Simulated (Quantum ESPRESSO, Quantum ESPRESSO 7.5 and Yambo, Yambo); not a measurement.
**Te2W (2H monolayer): Bethe-Salpeter spectra with Yambo**

Aim: follow the lowest exciton of Te2W (2H monolayer) as the mesh is refined.

Main program and level: Quantum ESPRESSO 7.5 and Yambo 5.3.0; PBE and many-body steps on it, plane waves.

### Step 1. The starting structure

The cell holds 3 atoms: 1 W and 2 Te. Its edges and angles: a = 3.563 Å, b = 3.563 Å, c = 17.000 Å, α = 90.0°, β = 90.0°, γ = 120.0°. Vacuum lies along c.

The structure was relaxed with PBE. The runs that relaxed it are not among those shown. Spin-orbit coupling is left out unless a step names it.

### Step 2. Empty states on the mesh, 6×6×1 mesh, 118 bands

This step: Quantum ESPRESSO 7.5; DFT, PBE, plane waves, norm-conserving pseudopotentials.

The sums over transitions need many empty states on a uniform mesh; this step solves for them.

Input file pw.in:

```
&control
  calculation = 'nscf'
  prefix = 'x'
  outdir = 'o'
  pseudo_dir = 'pseudo'
/
&system
  ibrav = 0
  nat = 3
  ntyp = 2
  ecutwfc = 88.0
  nbnd = 118
  force_symmorphic = .true.
/
&electrons
  conv_thr = 1e-9
  electron_maxstep = 80
  diago_full_acc = .true.
  diago_thr_init = 5e-6
/
ATOMIC_SPECIES
  W 183.84 W.upf
  Te 127.6 Te.upf
CELL_PARAMETERS angstrom
  3.5631812421 -0.0000000000 0.0000000000
  -1.7815906210 3.0858054739 0.0000000000
  0.0000000000 0.0000000000 17.0000000000
ATOMIC_POSITIONS crystal
  W 0.3333333333 0.6666666667 0.5000000000
  Te 0.6666666667 0.3333333333 0.6068176499
  Te 0.6666666667 0.3333333333 0.3931823501
K_POINTS automatic
  6 6 1 0 0 0
```

Launch:

```bash
> OMP_NUM_THREADS=1 mpirun -n 4 pw.x -nk 4 -in pw.in > pw.out
```

Output:

```text
Program PWSCF v.7.5 starts

     This program is part of the open-source Quantum ESPRESSO suite
     for quantum simulation of materials; please cite
         "P. Giannozzi et al., J. Phys.:Condens. Matter 21 395502 (2009);
         "P. Giannozzi et al., J. Phys.:Condens. Matter 29 465901 (2017);
         "P. Giannozzi et al., J. Chem. Phys. 152 154105 (2020);
     in publications or presentations arising from this work. More details at

     Atomic positions and unit cell read from directory:
     o/x.save/

     Message from routine setup:
[...]
22.8952  22.9865  23.3474  23.4465  24.0132  24.4998  24.7969  25.0285
     [... 3 further rows ...]
    32.3873  32.6428  32.6835  32.7433  33.2107  33.2891  33.8117  34.0184
    34.3019  34.3760  34.6950  34.9495  35.3114  35.3739

          k = 0.0000-0.5774 0.0000 ( 17584 PWs)   bands (ev):

     [... further k-points ...]

     highest occupied, lowest unoccupied level (ev):     2.9039    3.9555

     XML data file, pseudopotentials, collected wavefunctions

=------------------------------------------------------------------------------=
   JOB DONE.
=------------------------------------------------------------------------------=
```

Wall time 64 s (4 MPI ranks of Arm Neoverse V1, shared host); peak memory 1.1 GiB.

This step gave:

| Property | Result |
| --- | --- |
| gap | 1.052 eV |
| k of the valence top | 0.3333, 0.3333, 0 |
| k of the conduction bottom | 0.3333, 0.3333, 0 |
| least direct gap | 1.052 eV |
| k points computed | 7 |
| lowest point of the top converged band, above the valence top | 31.82 eV |

On this mesh the gap is 1.052 eV.

The density comes from a self-consistent run that is not shown.

### Step 3. Conversion and set-up

This step: Yambo 5.3.0; conversion and set-up on PBE, plane waves, norm-conserving pseudopotentials.

The states are converted to the many-body program's format and the q mesh is built.

Launch:

```bash
> (cd o/x.save; p2y > p2y.log; mv SAVE ../..); yambo > setup.log
```

Output:

```text
 Yambo, version 5.3.0

 [02] CORE Variables Setup
 =========================

  [02.01] Unit cells
  ==================

  Cell kind             :  HCP
  Atoms in the cell     :  W  Te
  number of W  atoms    :  1
  number of Te atoms    :  2

  List of atomic masses
  Mass of W     :  183.8400
  Mass of Te    :  127.6000

  List of atomic coordinates    : [cc]
  W1       : -0.27368E-09   3.8876       16.063      order 1
  Te1       :   3.36672   1.94378  19.49423  order 2
  Te2       :   3.36672   1.94378  12.63112  order 3

[...]
BZ  Q-points                                      :   36

 K/Q-points units:
 rlu = crystal or reduced units; cc = cartesian coordinates; iku = interal k-units

 Q [1]          [rlu]:  0.000000  0.000000  0.000000
 Q [2]          [rlu]: -0.18143E-16  0.16667       0.0000
 Q [3]          [rlu]: -0.36286E-16  0.33333       0.0000
 Q [4]          [rlu]:  0.54429E-16 -0.50000       0.0000
 Q [5]          [rlu]:  0.166667  0.166667  0.000000
 Q [6]          [rlu]:  0.166667  0.333333  0.000000
 Q [7]          [rlu]:  0.333333  0.333333  0.000000

  [03.01] X indexes
  =================

   [03.01.01] Sigma indexes
   ========================

 [06] Game Over & Game summary
```

### Step 4. Screening and self-energy, 6×6×1 mesh, 118 bands, screening to 108.8 eV

G0W0 replaces the xc potential by the self-energy, built once from these orbitals. Only a window of levels is corrected, while the sums run over the empty bands that the input names.

This step: G0W0 on PBE, plane waves, norm-conserving pseudopotentials.

Input file gw1.in:

```
HF_and_locXC
gw0
dyson
ppa
em1d
rim_cut
rim_w
RandQpts= 3000000
RandGvec= 100 RL
CUTGeo= "slab z"
RandGvecW= 9 RL
EXXRLvcs= 88 Ry
VXCRLvcs= 352 Ry
Chimod= "HARTREE"
% BndsRnXp
 1 | 118 |
%
NGsBlkXp= 8 Ry
% LongDrXp
 1 | 1 | 0 |
%
% GbndRnge
 1 | 118 |
%
DysSolver= "n"
ExtendOut
PPAPntXp= 27.21138 eV
% QPkrange
 1 | 7 | 26 | 35 |
%
```

Launch:

```bash
> OMP_NUM_THREADS=1 mpirun -n 4 yambo -F gw1.in -J gw1 -C gw1 > gw1.log
```

Output:

```text
 Yambo, version 5.3.0

 [02] CORE Variables Setup
 =========================

  [... cell, symmetries and grids as in the set-up ...]

  [02.05] Energies & Occupations
  ==============================

  [X] === General ===
  [X] Electronic Temperature                        :  0.000000  0.000000 [eV K]
  [X] Bosonic    Temperature                        :  0.000000  0.000000 [eV K]
  [X] Finite Temperature mode                       : no
  [X] El. density                                   :  0.33169E+24 [cm-3]
[...]
Sx RL components                                 :  17501

  QP @ state[ 1 ] K range                          :   1   7
  QP @ state[ 1 ] b range                          :   26   35
  GF energies kind                                 : Perdew, Burke & Ernzerhof(X)+Perdew, Burke & Ernzerhof(C)
  GF WF`s kind                                     : Perdew, Burke & Ernzerhof(X)+Perdew, Burke & Ernzerhof(C)
  Xs energies kind                                 : Perdew, Burke & Ernzerhof(X)+Perdew, Burke & Ernzerhof(C)
  Xs WF`s kind                                     : Perdew, Burke & Ernzerhof(X)+Perdew, Burke & Ernzerhof(C)

 [14] Game Over & Game summary
```

Hardware: 4 MPI ranks.

This step gave:

* G0W0 gap on the mesh: 1.760 eV
* starting gap on the mesh: 1.052 eV
* k of the valence top: 0.3333, 0.3333, 0
* k of the conduction bottom: 0.3333, 0.3333, 0
* least direct G0W0 gap on the computed points: 1.760 eV

The gap on the mesh goes from 1.05 eV to 1.76 eV, a correction of +0.71 eV.

The gap opens by 0.708 eV; the next steps shift the empty bands rigidly by 0.708 eV.

### Step 5. Excitons

Optical absorption needs the electron-hole interaction, solved here in a basis of vertical transitions on the mesh.

This step: Bethe-Salpeter equation on PBE with a scissors shift, plane waves, norm-conserving pseudopotentials.

Input file bse2.in:

```
optics
bss
bse
em1s
dipoles
rim_cut
rim_w
RandQpts= 3000000
RandGvec= 100 RL
CUTGeo= "slab z"
RandGvecW= 9 RL
Chimod= "HARTREE"
BSKmod= "SEX"
BSEmod= "resonant"
BSSmod= "d"
BSENGexx= 30 Ry
BSENGBlk= 6 Ry
% BSEQptR
 1 | 1 |
%
% BSEBands
 26 | 37 |
%
% BEnRange
 0 | 7 | eV
%
% BDmRange
 0.1 | 0.1 | eV
%
BEnSteps= 141
% BLongDir
 1 | 0 | 0 |
%
% BndsRnXs
 1 | 71 |
%
NGsBlkXs= 6 Ry
% LongDrXs
 1 | 1 | 0 |
%
% KfnQP_E
 0.708 | 1.0 | 1.0 |
%
WRbsWF
```

Launch:

```bash
> OMP_NUM_THREADS=1 mpirun -n 4 yambo -F bse2.in -J bse2 -C bse2 > bse2.log
```

Output:

```text
 Yambo, version 5.3.0

 [02] CORE Variables Setup
 =========================

  [... cell, symmetries and grids as in the set-up ...]

  [02.05] Energies & Occupations
  ==============================

  [X] === General ===
  [X] Electronic Temperature                        :  0.000000  0.000000 [eV K]
  [X] Bosonic    Temperature                        :  0.000000  0.000000 [eV K]
  [X] Finite Temperature mode                       : no
  [X] El. density                                   :  0.33169E+24 [cm-3]
  [X] Fermi Level                                   :  2.903854 [eV]

  [X] === Gaps and Widths ===
  [X] Conduction Band Min                           :  1.051632 [eV]
  [X] Valence Band Max                              :  0.000000 [eV]
  [X] Filled Bands                                  :  31
  [X] Empty Bands                                   :   32  118
  [X] Direct Gap                                    :  1.051632 [eV]
  [X] Direct Gap localized at k                     :   7
  [X] Indirect Gap                                  :  1.051632 [eV]
  [X] Indirect Gap between kpts                     :   7   7
  [X] Last valence band width                       :  0.859828 [eV]
  [X] 1st conduction band width                     :  1.956923 [eV]

 [03] Transferred momenta grid and indexing
 ==========================================

 [BZ sampling] Q-grid is User defined and/or read from the database

 IBZ Q-points                                      :   7
 BZ  Q-points                                      :   36

 K/Q-points units:
 rlu = crystal or reduced units; cc = cartesian coordinates; iku = interal k-units

 Q [1]          [rlu]:  0.000000  0.000000  0.000000
 Q [2]          [rlu]: -0.18143E-16  0.16667       0.0000
 Q [3]          [rlu]: -0.36286E-16  0.33333       0.0000
 Q [4]          [rlu]:  0.54429E-16 -0.50000       0.0000
 Q [5]          [rlu]:  0.166667  0.166667  0.000000
 Q [6]          [rlu]:  0.166667  0.333333  0.000000
 Q [7]          [rlu]:  0.333333  0.333333  0.000000

  [03.01] X + BSE indexes
  =======================

   [03.01.01] Sigma indexes
   ========================

 [04] Coloumb potential Random Integration (RIM)
 ===============================================

 Performing RIM of v_slab

  [04.01] RIM initialization
  ==========================

  * Diagonal components only detected *

  8 x (sBL volume)        :  0.043699 [a.u.]
  sBZ random points       :  3000000
  Points outside the sBZ  :  24001124
  RL volume               :  0.196647 [a.u.]
  Integrated volume       :  0.196638 [a.u.]

  [04.02] RIM integrals
  =====================

  Gamma point sphere radius             :  0.042166 [a.u.]
  Points outside the sphere             :  2398760
  [Int_sBZ(q=0) 1/q^2]*(Vol_sBZ)^(-1/3) =:  7.597064
                                 should be <:  7.795600

  Summary of Coulomb integrals for non-metallic bands |Q|[au] RIM/Bare

  Q [1] 0.100000E-4 0.974532 * Q [2] 0.179581 1.053537
  Q [5] 0.311044 1.038070 * Q [3] 0.359163 1.031120
  Q [6] 0.475128 1.019383 * Q [4] 0.538744 1.015635
  Q [7] 0.622088 1.011488
  Non-periodic chartesian directions : none
  Optical renormalization            :  32.12534 [au]
  Polarizability dimension           : length

 [05] Coloumb potential CutOffslab
 =================================

 Cut directionsZ
 Slab Cutoff:Z
 Symmetry test passed : yes

 [06] External/Internal QP corrections
 =====================================

 [QP_apply] Action to be applied: USER defined scissor

  [06.01]  QP corrections report
  ==============================

  [K+QP] === General ===
  [K+QP] Electronic Temperature                     :  0.000000  0.000000 [eV K]
  [K+QP] Bosonic    Temperature                     :  0.000000  0.000000 [eV K]
  [K+QP] Finite Temperature mode                    : no
  [K+QP] El. density                                :  0.33169E+24 [cm-3]
  [K+QP] Fermi Level                                :  0.000000 [eV]

  [K+QP] === Gaps and Widths ===
[...]
[WARNING] [r,Vnl^pseudo] included in position and velocity dipoles.

  [WARNING] In case H contains other non local terms, these are neglected

 [08] Static Dielectric Matrix
 =============================

 [WR./bse2//ndb.em1s]------------------------------------------------------------
  Brillouin Zone Q/K grids (IBZ/BZ)                :    7   36    7   36
  RL vectors                                       :  21101 [WF]
  Coulomb cutoff potential                         : slab z
  Electronic Temperature                           :  0.000000 [K]
  Bosonic    Temperature                           :  0.000000 [K]
  Static diel. fun.  energies                      : Perdew, Burke & Ernzerhof(X)+Perdew, Burke & Ernzerhof(C)
  wavefunctions                                    : Perdew, Burke & Ernzerhof(X)+Perdew, Burke & Ernzerhof(C)
  Global Gauge                                     : length
  X matrix size                                    :   343
  X band range                                     :    1   71
  X e/h energy range                               : -1.000000 -1.000000 [eV]
  X Time ordering                                  : T
  X Hxc Kernel                                     : HARTREE
  X Drude frequency                                :  0.000000  0.000000
  X poles                                          :  100.0000 [o/o]
  RL vectors in the sum                            :  21101
  [r,Vnl] included                                 : yes
  Field direction                                  :  0.707107E-5  0.707107E-5   0.00000
  BZ energy Double Grid                            : no
  BZ energy DbGd points                            : 0
  BZ Q point size factor                           : -1.000000
  X Optical Averaged directions                    : none

 [09] Bethe Salpeter Equation driver
 ===================================

 [WARNING] Coulomb cutoff at q=0. Default/Suggested Lkind= bar

  [09.01] Bethe Salpeter Equation @q1
  ===================================

   [09.01.01] Transition pre-analysis @q1
   ======================================

   [09.01.02] Transition Groups build-up @q1
   =========================================

   [BSK] Transition groups (total):  14
   [BSK] Size (resonant):  1296
   [BSK]         (total):  1296
   [BSK] N. of matrices :  1

   [09.01.03] Loading Dipoles @q1
   ==============================

   [09.01.04] Independent Particles properties @q1
   ===============================================

   Optical renormalization       :  32.12534 [a.u.]
   Polarizability dimension      : length

   ==========================================================

   [BSE] Exchange components :   3507
   [BSE] Correlation components :   343   875

    [09.01.05.01] RIM-W interpolation
    =================================

    [WARNING] RIM-W works only for 2D semiconductors with slab cutoff
    Found compatible q grid: 2D
    q_min[ 1 ]:  0.16667      0.21503E-11   0.0000     [rlu]
     0.166667  0.083333  0.000000 [iku]
    q_min[ 2 ]:  0.18143E-16  0.16667       0.0000     [rlu]
     0.18143E-16  0.16667       0.0000     [iku]
    G-vectors :   9
    G-vectors loaded:   63
    Number of interpolated frequencies:  1

    Evaluating coefficients q = 0

    [09.01.05.02] RIM-W integrals
    =============================

    8 x (sBL volume)        :  0.043699 [a.u.]
    sBZ random points       :  3000000
    Points outside the sBZ  :  24001124
    RL volume               :  0.196647 [a.u.]
    Integrated volume       :  0.196638 [a.u.]

    [09.01.05.03] RIM integrals
    ===========================

    Comparison between head Wc = W - v averages: < Wc > [au] RIM-W/RIM

     < -Wc [Q = 1] > 0.427419E-1 0.849976E-4 * < -Wc [Q = 2] > 0.005409 0.005226
     < -Wc [Q = 3] > 0.964410E-3 0.946238E-3 * < -Wc [Q = 4] > 0.327261E-3 0.323978E-3
     < -Wc [Q = 5] > 0.001400 0.001367 * < -Wc [Q = 6] > 0.461866E-3 0.456904E-3
     < -Wc [Q = 7] > 0.219881E-3 0.218522E-3

    Comparison between head Wc = W - v averages: < Wc > [au] RIM-W/RIM

     < -Wc [G = 1,G`=0] > 0.427419E-1 0.849976E-4 * < -Wc [G = 2,G`=0] >-0.002462 0.000000
     < -Wc [G = 3,G`=0] >-0.002462 0.000000 * < -Wc [G = 4,G`=0] >-0.341772E-4  0.00000
     < -Wc [G = 5,G`=0] >-0.341772E-4  0.00000 * < -Wc [G = 6,G`=0] > 0.175356E-3  0.00000
     < -Wc [G = 7,G`=0] > 0.175356E-3  0.00000 * < -Wc [G = 8,G`=0] >-0.183482E-4  0.00000
     < -Wc [G = 9,G`=0] >-0.183482E-4  0.00000

    [09.01.05.04] Screened interaction header I/O
    =============================================

    [09.01.05.05] Main kernel loop
    ==============================

    [09.01.05.06] Wave-Function Phases
    ==================================

    [BSE] WF phases found       :  75.00000 [o/o]

   [09.01.06] BSE solver(s) @q1
   ============================

   [09.01.07] Diago Solver @q1
   ===========================

 [12] Game Over & Game summary
```

This step gave:

```
transitions in the window                                      : 1296
direct gap of the transition levels                            : 1.760 eV
lowest state                                                   : 1.207 eV
first strong exciton (over a fiftieth of the strongest listed) : 1.207 eV
binding of the lowest state below the direct gap               : 0.5524 eV
```

The lowest state lies at 1.207 eV, 0.552 eV under the direct gap.

Lines within 3 meV are set at the lowest of them, and the highest group, which the list may cut short, is left out. Exciton lines, with heights relative to the strongest:

```tsv
position (eV)	lines merged	strength, relative
1.207	2	100
2.073	1	0.0
2.084	2	12
2.103	3	58
2.131	1	0.1
2.149	2	28
2.152	2	12
2.172	1	0.0
2.180	3	1.4
2.186	1	0.8
2.193	1	0.8
2.196	2	26
2.202	1	0.0
2.368	1	8.2
```

The Im polarisability of the sheet has structure finer than the step of the table below, so its rows give means over 0.2 eV, whole bins alone (the curve runs from 0 to 7 eV). Peaks (eV: height): BSE 1.20: 28.3, 2.15: 35.8, 2.80: 26.9, 3.30: 39.6, 3.80: 20.7, 5.60: 12.9; no electron-hole interaction 1.75: 28.3, 2.70: 33.9, 3.30: 20.8, 3.95: 33.5, 4.35: 22.1, 4.95: 21.1, 6.15: 17.8.

Sheet polarisability (bohr); field along x; broadening 0.1 eV; transition window only. Limits: finite bands, cutoff and mesh; no spin-orbit coupling; exciton not shown settled in the k mesh. Im polarisability of the sheet against photon energy; means over each step:

```tsv
photon energy (eV)	BSE	no electron-hole interaction
0.2	0.560	0.293
0.4	0.764	0.353
0.6	1.16	0.439
0.8	2.17	0.571
1.0	6.77	0.800
1.2	22.2	1.27
1.4	8.23	2.62
1.6	3.87	10.0
1.8	5.33	21.3
2.0	18.6	5.91
2.2	28.5	3.43
2.4	16.0	5.23
2.6	20.5	19.3
2.8	25.7	24.8
3.0	19.9	14.4
3.2	31.4	16.8
3.4	31.2	19.4
3.6	17.1	15.2
3.8	18.6	23.3
4.0	14.4	30.8
4.2	14.9	19.4
4.4	15.9	19.7
4.6	12.2	15.2
4.8	11.0	15.9
5.0	9.18	19.6
5.2	6.72	14.4
5.4	9.73	14.5
5.6	12.0	11.5
5.8	7.01	7.12
6.0	5.12	11.3
6.2	2.47	15.9
6.4	2.80	8.05
6.6	4.86	5.75
6.8	4.18	2.48
```

(Continued in part 2 of 4.)

[Paths, hosts, dates, memory and timing lines, banners, echoed tables and standing remarks are left out of the program output.]

[Logs are printed without paths, hosts, clocks, repeated set-up lines and the standing remarks that a program may print on its own settings, such as how far it seeks lower states.]

[Runs of the session that timed out or met a known fault of the program may be left out.]

[Hosts, paths, dates, database ids (printed as entryN), source tags and the programs' standing remarks are cut or masked in the printed files.]
